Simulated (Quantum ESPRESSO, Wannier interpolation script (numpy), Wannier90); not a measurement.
# 1T MnS2 monolayer: anisotropy of the anomalous Hall effect, part 2 of 2

The moments of 1T MnS2 monolayer are set along different axes. Does the Hall vector follow them, and does its size change?

Quantum ESPRESSO and Wannier90; PBE with U = 4 eV on Mn, plane waves, spinors with spin–orbit coupling; Wannier interpolation.

So far. Step 3 (Relaxation): Over 10 geometries the lattice constant goes from 3.474 to 3.498 Å and the thickness between the outer atoms from 2.65 to 2.64 Å; the total force ends at 0.0022 eV/Å. Step 4 (SCF on spinors, Quantum ESPRESSO): The run ends ferromagnetic, in the typed pattern.

### 9. SCF on spinors, Quantum ESPRESSO

Level of this step: PBE+U plane-wave DFT on spinors with spin-orbit coupling, PseudoDojo norm-conserving fully relativistic potentials (Quantum ESPRESSO).

The moments are set along another axis, and the chain is run anew.

Starting order: parallel moments, majority spin along (1.00, 0.00, 0.00).

Input file scf.in:

```
&control
  calculation = 'scf', prefix = 'w', outdir = './tmp', pseudo_dir = './pseudo'
/
&system
  ibrav = 0, nat = 3, ntyp = 2
  ecutwfc = 66
  occupations = 'smearing', smearing = 'mv', degauss = 0.009996
  nbnd = 39
  noncolin = .true., lspinorb = .true.
  starting_magnetization(1) = 0.400, angle1(1) = 90.0000, angle2(1) = 0.0000
/
&electrons
  conv_thr = 1e-09, mixing_beta = 0.4, mixing_mode = 'plain', electron_maxstep = 100
/
CELL_PARAMETERS angstrom
 3.49775480 0.00000000 0.00000000
 -1.74887740 3.02914451 0.00000000
 0.00000000 0.00000000 15.82000000
ATOMIC_SPECIES
 Mn 1.0 Mn.upf
 S 1.0 S.upf
ATOMIC_POSITIONS crystal
 Mn 0.00000000 0.00000000 0.50000000
 S 0.33333333 0.66666667 0.58333986
 S 0.66666667 0.33333333 0.41666014
K_POINTS automatic
 7 7 1 0 0 0
HUBBARD ortho-atomic
 U Mn-3d 4.0
```

On the command line:

```bash
$ OMP_NUM_THREADS=1 mpirun -n 4 pw.x -nk 4 -in scf.in > scf.out
```

The log of the run:

```text
[excerpt: banner, timings and solver notes left out]
[banner, memory and clock lines left out]
     bravais-lattice index     =            0
     lattice parameter (alat)  =       6.6098  a.u.
     unit-cell volume          =    1131.1298 (a.u.)^3
     number of atoms/cell      =            3
     number of atomic types    =            2
     number of electrons       =        27.00
[...]
Note: The following floating-point exceptions are signalling: IEEE_UNDERFLOW_FLAG
Note: The following floating-point exceptions are signalling: IEEE_UNDERFLOW_FLAG
Note: The following floating-point exceptions are signalling: IEEE_UNDERFLOW_FLAG
Note: The following floating-point exceptions are signalling: IEEE_UNDERFLOW_FLAG
Note: The following floating-point exceptions are signalling: IEEE_UNDERFLOW_FLAG
Note: The following floating-point exceptions are signalling: IEEE_UNDERFLOW_FLAG
[key lines of the parts left out:]
total magnetization       =     3.00     0.00    -0.00 Bohr mag/cell
!    total energy              =    -261.86782195 Ry
the Fermi energy is    -1.2585 ev
convergence has been achieved in  14 iterations
```

The job ended after 1.7 min (4 MPI ranks of Arm Neoverse V1, shared host; 6.8 min of CPU time).

This step gave:

```
Fermi energy           : -1.258 eV
magnetization          : 3, 0, 0 μB
absolute magnetization : 4.93 μB
```

The run ends ferromagnetic, in the typed pattern.

### 10. Subspace and localisation

Wannier90 is run for this member, with up to 200 localisation steps.

Input file w.win:

```
num_wann = 28
num_bands = 94
exclude_bands = 1-8
dis_win_max = 19.69
dis_froz_max = 1.86
dis_num_iter = 200
dis_conv_tol = 1e-7
dis_mix_ratio = 0.8
num_iter = 200
conv_tol = 1e-6
conv_window = 4
num_print_cycles = 50
guiding_centres = true
spinors = true
spn_formatted = true
write_u_matrices = true
begin projections
f=0.000000,0.000000,0.500000:s;d
f=0.333333,0.666667,0.583340:s;p
f=0.666667,0.333333,0.416660:s;p
end projections
begin unit_cell_cart
ang
 3.49775480 0.00000000 0.00000000
 -1.74887740 3.02914451 0.00000000
 0.00000000 0.00000000 15.82000000
end unit_cell_cart
begin atoms_frac
Mn 0.00000000 0.00000000 0.50000000
S 0.33333333 0.66666667 0.58333986
S 0.66666667 0.33333333 0.41666014
end atoms_frac
mp_grid = 5 5 1
begin kpoints
 0.0000000000 0.0000000000 0.0000000000
 0.0000000000 0.2000000000 0.0000000000
 0.0000000000 0.4000000000 0.0000000000
 ... (the rest of the uniform mesh)
end kpoints
```

On the command line:

```bash
$ OMP_NUM_THREADS=1 mpirun -n 4 wannier90.x w > wannier90.out
```

The log of the run:

```text
[excerpt: banners, tables of k-points and intermediate centres left out]
                                    SYSTEM
                                    ------
                              Lattice Vectors (Ang)
                    a_1     3.497755   0.000000   0.000000
                    a_2    -1.748877   3.029145   0.000000
                    a_3     0.000000   0.000000  15.820000
                   Unit Cell Volume:     167.61614  (Ang^3)
                        Reciprocal-Space Vectors (Ang^-1)
                    b_1     1.796348   1.037122  -0.000000
[...]
 All done: wannier90 exiting
```

Numbers from this step:

```
gauge-invariant spread : 25.92 Å²
diagonal spread        : 0.008513 Å²
off-diagonal spread    : 4.533 Å²
total spread           : 30.46 Å²
```

Interpolated by postw90 (geninterp) along a path through the zone, the model misses the run's bands near the Fermi energy by 11 meV r.m.s. (45 meV at most).

### 11. Sums over the zone

The same sums are made on Wannier90's model.

Input file berry.in:

```
seed = w
model = wannier90
reduce_mesh = true
fermi_energy = -1.24012
temperature = 300
threads = 4
moments = 3.686 -0.000 -0.000  -0.353 -0.000 -0.000  -0.353 -0.000 -0.000
meshes = 55 55 1  115 115 1  175 175 1
outer_window = -15.38 19.69
frozen_window = -15.38 1.86
broadening = 0.05
plane = -0.5 -0.5 -0.0  1 0 0  0 1 0
plane_points = 61
filled_bands = 19
```

On the command line:

```bash
$ python berry.py berry.in
```

The log of the run:

```text
Wannier interpolation of Berry-phase quantities

 bands 94, functions 28, k-points 25 (5 5 1), neighbours 8
 states in the outer window: 78 to 92; frozen: 24 to 24
 subspace: Omega_I = 25.9193 A^2 [...]; least singular value of the projections 3.89e-01; [...]; share on the trial orbitals 0.9754
 total spread 30.4606 A^2
   n      centre (A)                     spread (A^2)
   1    0.0000    0.0000    7.9100     2.3664
   2    0.0000    0.0000    7.9100     2.3665
   3    0.0000    0.0000    7.9100     0.7588
   4    0.0000    0.0000    7.9100     0.7588
   5    0.0000    0.0000    7.9100     0.6785
   6    0.0000    0.0000    7.9100     0.6785
[...]
sums are averaged over 4 operations of the point group (0 with time reversal)
 model ready after 1 s

 anomalous Hall conductivity at the Fermi level (S/cm)
   mesh            T = 0: yz          zx          xy    |  T: yz          zx          xy       seconds   points summed
   55   55    1          0.0         0.0         0.0  |         0.0         0.0         0.0       1.3      3025
  115  115    1          0.0         0.0         0.0  |         0.0         0.0         0.0       1.5      3600
  175  175    1          0.0         0.0         0.0  |         0.0         0.0         0.0       3.7      8100
 mesh 55 55 1: spin Hall z:xy x:yz y:zx      -4.6       0.5      -1.1; orbital    -306.6    -131.9    -160.1; Nernst   0.001   0.000   0.000
 mesh 115 115 1: spin Hall z:xy x:yz y:zx      -4.6       0.5      -1.1; orbital    -306.7    -131.9    -160.1; Nernst   0.001   0.000   0.000
 mesh 175 175 1: spin Hall z:xy x:yz y:zx      -4.6       0.5      -1.1; orbital    -306.8    -131.9    -160.1; Nernst   0.001   0.000   0.000
 largest part removed by the averaging on the shifted mesh 55 55 1 (noise of model and mesh): ahc 0, shc 0, ohc 0

 at the Fermi level, T = 300 K: states below 19.031, density of states 0.724 /eV a cell
 anomalous Nernst conductivity yz zx xy (A/(m K)):     0.001     0.000     0.000
 plasma energies xx yy zz (eV):    0.797    0.796    0.000
 spin moment of the model (muB):    3.031    0.000    0.000
 orbital moment about the atoms (muB):   0.0022   0.0000   0.0000
 spin Hall conductivity ((hbar/e) S/cm); rows current, columns field
   x         0.0        0.0        0.0
             0.0        0.1        0.5
             0.0       -0.5        0.0
   y         0.0       -0.9        1.4
             0.7        0.0        0.0
            -1.1        0.0        0.0
   z         0.0       -4.6        0.0
             4.5        0.0        0.0
             0.0        0.0        0.0
 orbital (atom-centred) Hall conductivity ((hbar/e) S/cm); rows current, columns field
   x        22.8        0.0        0.0
             0.0      -22.8     -131.9
             0.0      160.2        0.0
   y         0.0      -23.0      131.9
           -22.9        0.0        0.0
          -160.1        0.0        0.0
   z         0.0     -306.8       -0.1
           306.9        0.0        0.0
             0.0        0.0        0.0
[...]
curvature map on 61 x 61 points: largest |Omega| x y z (A^2)        0.1        0.1        4.1

 hybrid Wannier centres of the lowest 19 bands of the model
   normal  place   least direct gap (eV)   Chern number
   b3      0.0          0.565                  0

 done after 10 s
```

Run time: 11 s. Hardware: 4 threads; peak memory 0.19 GiB.

The coarse mesh showed a gap, so the Fermi energy was left as typed; on the dense mesh the bands cross it and the electron count is off, so these sums are not taken as properties.

This step gave:

- least singular value of the projections: 0.3888
- miss along the path near the Fermi energy, r.m.s.: 0.0107 eV
- miss along the path near the Fermi energy, largest: 0.0448 eV

### 12. What came out

| Item | Value |
| --- | --- |
| comparison | none obtained |

Fewer than two runs gave values that stand (spin along (0.00, 0.00, 1.00): the electron count at the typed Fermi energy is off and spin along (1.00, 0.00, 0.00): the electron count at the typed Fermi energy is off), so the series gives no comparison.

[Logs and program files are shortened in this print: banners, set-up blocks, solver, clock and traceback lines can be left out without a mark of their own.]

[Logs are printed without paths, hosts, clocks, repeated set-up lines and the standing remarks that a program may print on its own settings, such as how far it seeks lower states.]

[Hosts, paths, dates, database ids (printed as entryN), source tags and the programs' standing remarks are cut or masked in the printed files.]

[Where a cell is said to come from a database of computed structures, the database is the Materials Project.]

[Lattice constants of own cells that a recipe calls measured were typed without a cited source.]

[This study's Quantum ESPRESSO runs used version 7.5.]
